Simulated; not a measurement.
# λ, α²F and ρ(T) of CoOs in the Bh ordering, part 2 of 5

The plan: relax CoOs in the Bh ordering, check its phonons, and, if the lattice is stable, compute its Eliashberg function and ρ(T).

DFT PBEsol, scalar-relativistic, plane waves, PAW.

So far. Step 2 (Relaxing cell and atoms): The largest force is now zero by symmetry and the largest stress component 0.029 GPa. The relaxed cell has a = 2.636, c = 4.052 Å (conventional setting).

The structure was built from a prototype and need not be the compound's stable phase.

### Step 3. Relaxing tightly for phonons

No force is left; the cell is relaxed once more with another smearing and tight thresholds.

input.yaml reads:

```yaml
crystal:
  lattice:
    - [2.6359311823, 2.9144e-06, 0.0]
    - [-1.3179681151, 2.2827819093, 0.0]
    - [0.0, 0.0, 4.0520007927]
  atoms:
    - { symbol: Co, position: [0.3333333333, 0.6666666667, 0.25], spin: 0.8 }
    - { symbol: Os, position: [0.6666666667, 0.3333333333, 0.75] }
kpoints:
  mp_grid: { grid: [12, 12, 8] }
hamiltonian:
  xc: pbesol
scf:
  occupations: { method: gaussian, width: 0.15 }
output:
  forces: true
  stress: true
  eigenvalues: true
  populations: true
  write_density: true
  write_potential: true
  elf: true
  volumetric_format: npy
magnetization:
  spin_polarized: true
relax:
  adjacent_minimum: "off"
  f_tol: 0.001
  max_steps: 60
  cell: { stress_tol: 0.01 }
```

On the command line:

```console
$ dft run input.yaml --threads 4 --pin off --max-ram 8192MiB --backend cpu --events-out ev --progress --plain --runs-dir out
```

Numbers of over 12 decimals in the logs are rounded to 6 here.

The log of the run:

```text
[the first part of the log is left out]
  E_ewald      = -4919.274567
  E_core_change = 0.436352  (= ΣΔE_core)
  E_smearing   = -0.027105  (= −TS)
  E_closure    = -0.000000  (closes the sum)
  Σ components = -16343.801013   (vs F -16343.801013, Δ=0.00e0)
[...]
--- Stress (GPa, compression-positive) ---
       -0.000150       0.000000       0.000000
        0.000000      -0.000150       0.000000
        0.000000       0.000000      -0.000850
  P = ⅓ Tr σ = -0.0004 GPa (-0.004 kbar)
--- Band table (eV; the first three rows and the last of 190) ---
[...]
--- Relaxed structure (3 steps of the walk, 3 accepted, 1 SCFs on fresh bases) ---
[...]
cell:  # Å, volume = 24.3784 Å³
    - [2.635757, 2.914210982447639e-6, 0]
    - [-1.317881, 2.282631, 0]
    - [0, 0, 4.051948]
  atoms:
    - { symbol: Co, position: [0.333333, 0.666667, 0.250000] }
    - { symbol: Os, position: [0.666667, 0.333333, 0.75] }
--- Löwdin populations: 2 sites ---
  site symbol       q [e]    m [muB]
     0     Co     16.7173     0.6735
     1     Os     15.8951     0.0044
  spilling = 0.011746 (of n_electrons = 33.000000)
```

Elapsed: 8.3 s, on 4 threads of Intel Xeon 6975P-C (Granite Rapids), shared host; peak memory 0.51 GiB; 30 s of CPU time.

Little changed from the start: no atom moved by 0.005 Å and no cell edge by 0.1 %.

This step gave:

| Quantity | Value |
| --- | --- |
| magnetization | 0.6565 μB |
| absolute magnetization | 0.7707 μB |
| site moments | 0.6929, -0.005765 μB |
| pressure | -3.83e-4 GPa |

Spin density in the ac plane at fractional y = 0.333, with atoms of Os within 0.2 Å of it.

Values in e/Å³, 21 rows by 14 columns:
```
-0.005 -0.004 -0.003 -0.003 -0.004 -0.006 -0.007 -0.005  0.002  0.008  0.007 -0.001 -0.006 -0.007
-0.005 -0.003 -0.002 -0.002 -0.003 -0.006 -0.009 -0.009  0.002  0.015  0.013 -0.002 -0.009 -0.008
-0.002  0.000  0.000  0.000 -0.001 -0.003 -0.008 -0.013 -0.006  0.007  0.004 -0.010 -0.013 -0.006
 0.004  0.003  0.002  0.002  0.003  0.005  0.003 -0.005 -0.008 -0.003 -0.004 -0.008 -0.003  0.004
 0.010  0.005  0.003  0.004  0.006  0.012  0.015  0.009  0.001 -0.001 -0.001  0.003  0.012  0.015
 0.008  0.004  0.003  0.003  0.005  0.009  0.010  0.003 -0.003 -0.003 -0.003 -0.002  0.006  0.010
 0.001  0.001  0.001  0.001  0.001  0.001 -0.004 -0.011 -0.009  0.000 -0.002 -0.011 -0.010 -0.002
-0.004 -0.002 -0.001 -0.001 -0.002 -0.005 -0.009 -0.012 -0.001  0.013  0.010 -0.006 -0.012 -0.008
-0.005 -0.003 -0.003 -0.003 -0.004 -0.006 -0.008 -0.006  0.003  0.013  0.011  0.000 -0.007 -0.007
-0.005 -0.003 -0.003 -0.003 -0.004 -0.005 -0.006 -0.005 -0.001  0.003  0.002 -0.002 -0.006 -0.006
-0.003 -0.002 -0.001 -0.001 -0.002 -0.004 -0.005 -0.005 -0.004 -0.003 -0.003 -0.005 -0.005 -0.005
-0.001  0.002  0.004  0.004  0.002 -0.001 -0.004 -0.006 -0.006 -0.006 -0.006 -0.006 -0.005 -0.003
 0.005  0.011  0.015  0.015  0.010  0.004 -0.001 -0.004 -0.006 -0.007 -0.007 -0.006 -0.004  0.000
 0.018  0.031  0.040  0.039  0.029  0.016  0.005 -0.002 -0.006 -0.007 -0.007 -0.005 -0.001  0.006
 0.034  0.061  0.078  0.076  0.056  0.031  0.011  0.000 -0.005 -0.007 -0.007 -0.004  0.002  0.013
 0.039  0.070  0.091  0.088  0.064  0.035  0.013  0.001 -0.005 -0.007 -0.007 -0.004  0.002  0.015
 0.026  0.046  0.059  0.058  0.042  0.024  0.008 -0.001 -0.005 -0.007 -0.007 -0.005  0.000  0.010
 0.011  0.020  0.025  0.024  0.018  0.009  0.002 -0.003 -0.006 -0.007 -0.007 -0.006 -0.003  0.003
 0.002  0.006  0.008  0.008  0.005  0.001 -0.003 -0.005 -0.006 -0.007 -0.007 -0.006 -0.005 -0.002
-0.002  0.000  0.001  0.001 -0.001 -0.003 -0.005 -0.006 -0.005 -0.005 -0.005 -0.006 -0.005 -0.004
-0.004 -0.003 -0.002 -0.002 -0.003 -0.005 -0.006 -0.005 -0.003 -0.001 -0.001 -0.004 -0.005 -0.005
```
Columns run along a (2.6 Å), rows up along c (4.1 Å). Atoms in or near the plane, at fractional coordinates: Os at (0.67, 0.75).

ELF in the ac plane at fractional y = 0.333, with atoms of Os within 0.2 Å of it. It is the smooth field of the valence electrons, not physical close to the nuclei.

Ten even steps from '_' (0.14) to '@' (0.70):
```
::--------::::--++++++==--::
::::----::::==**%%@@@@%%++--
::::----::--**@@@@@@@@@@%%++
--::==--::==%%@@%%**##@@@@##
==::==----++@@@@**::--##@@%%
==::==--::++%%@@##==++%%@@%%
--::==--::==##@@@@%%%%@@@@**
::::----::::++%%@@@@@@@@##==
::------::::--++######**==::
----------::::::--------::::
--::....::------::::::::----
..______..::----------------
____________..----------::..
______________..::----::..__
____....______..::::::::____
__......______..::::::..____
______________..::::::::..__
____________..::--------::..
..________..::------------::
::..__....::------::::------
----::::----::::::::::::::--
```
Columns run along a (2.6 Å), rows up along c (4.1 Å). Atoms in or near the plane, at fractional coordinates: Os at (0.67, 0.75).

Electrostatic potential energy in the ac plane at fractional y = 0.333, with atoms of Os within 0.2 Å of it. With pseudopotentials it is smooth inside the atoms' cores, unlike the true potential.

Values in eV, 21 rows by 14 columns:
```
 19  22  23  23  21  18  11   3  -3  -7  -6  -2   6  14
 14  20  22  21  18  11  -1 -12 -19 -23 -22 -17  -9   3
  7  17  20  20  15   2 -12 -24 -30 -33 -33 -29 -20  -8
  1  14  19  18  11  -4 -20 -30 -37 -38 -38 -35 -27 -15
 -2  13  18  17   9  -7 -23 -33 -38 -38 -38 -38 -30 -18
 -1  13  18  18  10  -6 -22 -32 -38 -38 -38 -37 -29 -17
  4  16  20  19  13  -1 -16 -28 -34 -37 -37 -32 -24 -12
 11  19  21  21  17   7  -7 -18 -26 -29 -28 -24 -15  -2
 17  21  22  22  20  15   6  -5 -12 -15 -15 -10  -1   9
 20  22  23  23  22  19  16  10   5   2   3   7  12  17
 22  22  22  22  22  21  20  19  17  16  16  18  19  21
 21  20  20  20  21  21  22  22  22  22  22  22  22  22
 19  16  13  14  16  19  22  23  24  24  24  24  23  21
 15   9   5   6  10  15  20  23  24  24  24  24  22  20
 11   3  -1   0   5  12  19  22  24  24  24  24  22  18
 10   2  -2  -1   4  11  18  22  24  24  24  24  22  17
 12   6   2   2   7  14  19  23  24  24  24  24  22  19
 17  12   9  10  13  17  21  23  24  24  24  24  23  21
 20  18  17  17  19  21  22  23  23  23  23  23  23  22
 22  22  21  21  22  22  21  21  20  20  20  20  21  22
 21  22  23  23  22  21  19  16  12  10  11  13  17  19
```
Columns run along a (2.6 Å; values clipped at the 3rd and 97th percentile), rows up along c (4.1 Å). Atoms in or near the plane, at fractional coordinates: Os at (0.67, 0.75).

The largest force is now zero by symmetry and the largest stress component 8.5e-4 GPa, small enough for phonons.

### Step 4. Phonons: q 2×2×1, k 8×8×4

Before any scattering is computed, the phonons show whether the structure is a minimum.

input.yaml reads:

```yaml
crystal:
  lattice:
    - [2.6357573204, 2.9142e-06, 0.0]
    - [-1.317881184, 2.2826313406, 0.0]
    - [0.0, 0.0, 4.0519475317]
  atoms:
    - { symbol: Co, position: [0.3333333333, 0.6666666667, 0.25], spin: 0.76 }
    - { symbol: Os, position: [0.6666666667, 0.3333333333, 0.75] }
kpoints:
  mp_grid: { grid: [8, 8, 4] }
hamiltonian:
  xc: pbesol
scf:
  occupations: { method: gaussian, width: 0.15 }
output:
  eigenvalues: true
  populations: true
magnetization:
  spin_polarized: true
phonons:
  method: dfpt
  qmesh: [2, 2, 1]
  temperatures: { t_max: 1000, t_step: 50 }
  qpath:
    path:
      - [[0.0, 0.0, 0.0], [0.5, 0.0, 0.0], [0.33333333, 0.33333333, 0.0], [0.0, 0.0, 0.0], [0.0, 0.0, 0.5], [0.5, 0.0, 0.5], [0.33333333, 0.33333333, 0.5], [0.0, 0.0, 0.5]]
      - [[0.5, 0.0, 0.5], [0.5, 0.0, 0.0]]
      - [[0.33333333, 0.33333333, 0.5], [0.33333333, 0.33333333, 0.0]]
    npoints: 10
```

The log of the run:

```text
[...]
Crystal: 2 atoms, lattice volume = 24.378 Å³
Basis set: ecut = 420 eV, 487 PW (Γ), exchange–correlation on 36×36×60 points (8 copies of the dense FFT grid, shifted against one another)
Bands: 21, of which v1, the nominal top of the filled ones, is band 17 counted from 1 (16 counted from 0)
Symmetry: 12 space group operations
[...]
k-points: 30 of 256 (time reversal used)
[...]
Starting moments: Σ|m| = 0.76 μB on 1 of 2 sites
[...]
SCF 1 converged in 14 iterations: F = -16343.803161 eV  dr2 = 5.20e-8
[...]
a single point of the input's cell can leave the moments in the input for a lower state (scf.lower_state_search): this run first made a single point of its cell. This run's own SCFs start from the density of the state that the single point found, with the moments in the input. The single point stayed on the moments in the input.
[...]
Stability of the state it starts from, as read at its close in the collinear treatment: not read negative (Ritz values of 1 − χ₀K, real part plus size of imaginary part, from 0.45 to 0.46, by its mixing steps under the symmetry group of the SCF that read it); its run was given moments
[...]
SCF iter  13: F=-16343.803161 eV  HF=-16343.803161 eV  |F-HF|=9.09e-12  |Δ(HF+E_count)|=    0.00e0  Δρ=1.12e-7 (↑6.79e-8 ↓1.12e-7)  dr2=8.11e-12  dr2_m=1.32e-13  M=0.676 μB ∫|m|=0.795 μB  ethr=1.00e-12  ⟨swp⟩=3.9  Hψ=4712  notcnv=0
SCF 2 converged in 13 iterations: F = -16343.803161 eV  dr2 = 8.11e-12
phonons: the bands overlap, so this run is a metal and interpolates without the dipole-dipole term. If the crystal is really an insulator or semiconductor, its LO-TO splitting is missing
NSCF: frozen V_eff on 30 k-points
WARN: eigensolver did not converge in 2 slots of this pass, the one above among them; of largest residual over every band (σ=↓ k=17): 1 band(s) unlocked (lowest unlocked band 20, counted from 0; max residual 7.96e-6 eV among the unlocked bands, 7.96e-6 eV over every band); of lowest unlocked band (σ=↑ k=17): band 20
[...]
DFPT response loops at q = (0, 0, 0) (fractional): preconditioner auto → Kerker (q_TF=auto, 2.870 Å⁻¹) (partly filled bands, converged f_vac=0.000); β = 1.00, the filter's whole step (`scf.mixing.beta` (0.30) is not read by the response loops under this deck's `scf.mixing.preconditioner`; to damp them name `kerker` or `kerker_dos`, under which they read `scf.mixing.beta`, and type it under 1.00, their step now; both keys bind the ground state too); Broyden in place of MSR1
[...]
SCF converged after 13 iterations
Magnetization: 0.6757 μB (16.8378 up, 16.1622 down)
Absolute magnetization: 0.7960 μB (∫|ρ↑−ρ↓|, with the PAW one-centre terms)
[...]
Per-site moments (μB) at R_I (Å): [(0.723677, 1.045206), (-0.014644, 1.045206)]
Free energy (F): -16343.803161 eV
[...]
Internal energy: -16343.776624 eV  (E = F + TS)
E sigma→0 (E₀):  -16343.789892 eV
Entropy (-TS):   -0.026537 eV (-13.268 meV/atom)
Fermi energy:    23.089262 eV
[...]
--- Band table (eV; the first three rows and the last of 60) ---
  k-point 0 ↑: bands = [... 13 lower, 21.1684, 21.1684, 21.2835, 21.2835, 23.4337, 24.3456, 24.3456, 32.2052]
  k-point 1 ↑: bands = [... 13 lower, 20.9041, 20.9041, 21.5508, 21.9138, 21.9138, 24.3486, 24.3486, 34.6264]
  k-point 2 ↑: bands = [... 13 lower, 20.3838, 20.6423, 20.6423, 22.4688, 22.4688, 24.2599, 24.2599, 36.7128]
  k-point 29 ↓: bands = [... 13 lower, 20.9719, 22.0696, 22.4126, 23.5712, 24.5887, 27.6732, 31.0412, 31.7759]
--- Phonons (Γ-DFPT): 4 representative perturbations + reference (Σ response iterations 12) ---
  ASR residual: 1.370e-4 → 0.000e0 eV/Å²; symmetrization residual: 8.516e-6 eV/Å²
  ASR residual per site (eV/Å²): 1.37e-4 4.49e-5
  Γ frequencies (cm⁻¹): 0.00 0.00 0.00 187.74 187.74 277.26
--- Phonons (arbitrary-q DFPT): 2 irreducible q on the 2×2×1 mesh ---
  q = [0.0000, 0.0000, 0.0000] (star 1, of the zone-centre solve; hermiticity 1.34e-6, symmetrization 6.72e-8): -0.00 0.00 0.00 187.74 187.74 277.26
  q = [0.0000, -0.5000, 0.0000] (star 3, 6 solved perturbations in 534 linear systems a pass and spin channel, the states on 102 of 256 k-point pairs; hermiticity 1.56e-7, symmetrization 9.97e-8): 111.62 135.56 178.15 208.08 209.49 258.50
  sum rule: each row above includes the acoustic sum rule's correction from the zone centre's row sums; it moved no ω² by more than (0.79 cm⁻¹)²
  mesh force constants: q→R imaginary residual 6.70e-18; ASR residual 1.370e-4 → 0.000e0 eV/Å²; symmetrization residual 1.066e-14 eV/Å²
  interpolated dispersion: 93 rows × 6 modes
  density of states and harmonic sums: on the 28×28×15 q-mesh, interpolated from the force constants of a 2×2×1 supercell (no non-analytic term)
  largest difference from the sums on the solved wave vectors: F 1.35e-1 eV, S 1.99e-4 and C_V 6.46e-5 eV/K
  zero-point energy: 0.064882 eV/cell   skipped modes (ω ≤ 0): 3   left out of the sums: 4.25e-5 of the cell's modes: C_V's classical limit lies that fraction below 3 k_B per atom; for a crystal, a wire or a layer, F and S can be off by more, and a phonons.interpolated_qmesh denser along its periods is the remedy for the sampling
--- Löwdin populations: 2 sites ---
  site symbol       q [e]    m [muB]
     0     Co     16.7144     0.7041
     1     Os     15.9009    -0.0081
  spilling = 0.011660 (of n_electrons = 33.000000)
```

The job ended after 14 s (4 threads; peak memory 0.77 GiB).

The column dr2 measures how far the density is from self-consistency, as an energy; F and HF (Harris–Foulkes) agree once it is small.

Numbers from this step:

* magnetization: 0.6757 μB
* absolute magnetization: 0.7960 μB
* site moments: 0.7237, -0.01464 μB
* zero point energy: 0.06488 eV/cell
* share of imaginary modes in the plain interpolation between solved wavevectors: 0
* highest frequency, solved or plainly interpolated: 277.3 cm⁻¹
* Debye temperature (second moment): 339 K

Solved on the 2×2×1 mesh alone; all other wavevectors are interpolated, and an axis with one point has no dispersion of its own. The phonon branches at the labelled points (cm⁻¹):

| point | branch 1 | branch 2 | branch 3 | branch 4 | branch 5 | branch 6 |
| --- | --- | --- | --- | --- | --- | --- |
| Γ | 0 | 0 | 0 | 188 | 188 | 277 |
| halfway | 79 | 98 | 123 | 198 | 201 | 267 |
| M | 112 | 136 | 178 | 208 | 210 | 258 |
| halfway | 126 | 136 | 175 | 203 | 217 | 259 |
| K | 137 | 142 | 171 | 200 | 222 | 260 |
| halfway | 94 | 109 | 134 | 202 | 203 | 265 |
| Γ | 0 | 0 | 0 | 188 | 188 | 277 |
| halfway | 60 | 60 | 88 | 178 | 178 | 263 |
| A | 91 | 91 | 135 | 164 | 164 | 242 |
| halfway | 119 | 136 | 145 | 177 | 185 | 250 |
| L | 137 | 142 | 184 | 189 | 204 | 258 |
| halfway | 137 | 153 | 181 | 193 | 204 | 258 |
| H | 137 | 171 | 171 | 200 | 200 | 260 |
| halfway | 128 | 136 | 153 | 181 | 189 | 252 |
| A | 91 | 91 | 135 | 164 | 164 | 242 |
| jump to L | 137 | 142 | 184 | 189 | 204 | 258 |
| halfway | 125 | 136 | 181 | 200 | 207 | 258 |
| M | 112 | 136 | 178 | 208 | 210 | 258 |
| jump to H | 137 | 171 | 171 | 200 | 200 | 260 |
| halfway | 137 | 154 | 171 | 200 | 214 | 260 |
| K | 137 | 142 | 171 | 200 | 222 | 260 |

The phonon branches as a text plot (rows in cm⁻¹):

```
    272 |****             ******
    260 |    *************      *       ***********     *********
    248 |                        *******           *****
    237 |
    225 |           ***                                         *
    214 |      *****   **                                  ** **
    202 |   **** **********             **********      **** ****
    191 |****              ****       ** *****  ****    **
    179 |       ****           **     ********* *  ***  *****
    168 |      *    ****         *****  *     ** **  ***     ****
    156 |     *         *              *     *  *  *          *
    144 |    *      ***               *  ****    ** *   *      **
    133 |      ***********        *******************************
    121 |     *   *     *            ***            **    *
    110 |    * ***       **      *                   **    **
     98 |   * *          **        ***                **
     87 |   **             *    * *
     75 |  *              **     *
     64 |  **              **   *
     52 | **                *  *
     40 | *                 *  *
     29 |**                  *
     17 |*                   *
      6 |                     *
         Γ      M    K        Γ   A       L    H       A|L M|H  K
```

Lowest modes at the softest wavevector of the mesh. Modes at q = (0.500, 0.000, 0.000), with each element's share of the kinetic energy:

| mode | frequency (cm⁻¹) | Co % | Os % |
| --- | --- | --- | --- |
| 1 | 111.6 | 25 | 75 |
| 2 | 135.6 | 1 | 99 |
| 3 | 178.2 | 18 | 82 |
| 4 | 208.1 | 75 | 25 |
| 5 | 209.5 | 82 | 18 |
| 6 | 258.5 | 99 | 1 |

Displacements in mode 1 (111.6 cm⁻¹), the largest set to 1, in the home cell:
```
Co1  0.58 -1.00  0.00
Os2  0.56 -0.98  0.00
```

Displacements in mode 5 (209.5 cm⁻¹), the largest set to 1, in the home cell:
```
Co1 1.00 0.58 0.00
Os2 0.26 0.15 0.00
```

Among the solved wavevectors the lowest mode, translations apart, is 112 cm⁻¹, so these are real on this k mesh.

(Part 2 of 5 ends here.)

[Logs are printed without paths, hosts, clocks, repeated set-up lines and the standing remarks that a program may print on its own settings, such as how far it seeks lower states.]

[Hosts, paths, dates, database ids (printed as entryN), source tags and the programs' standing remarks are cut or masked in the printed files.]
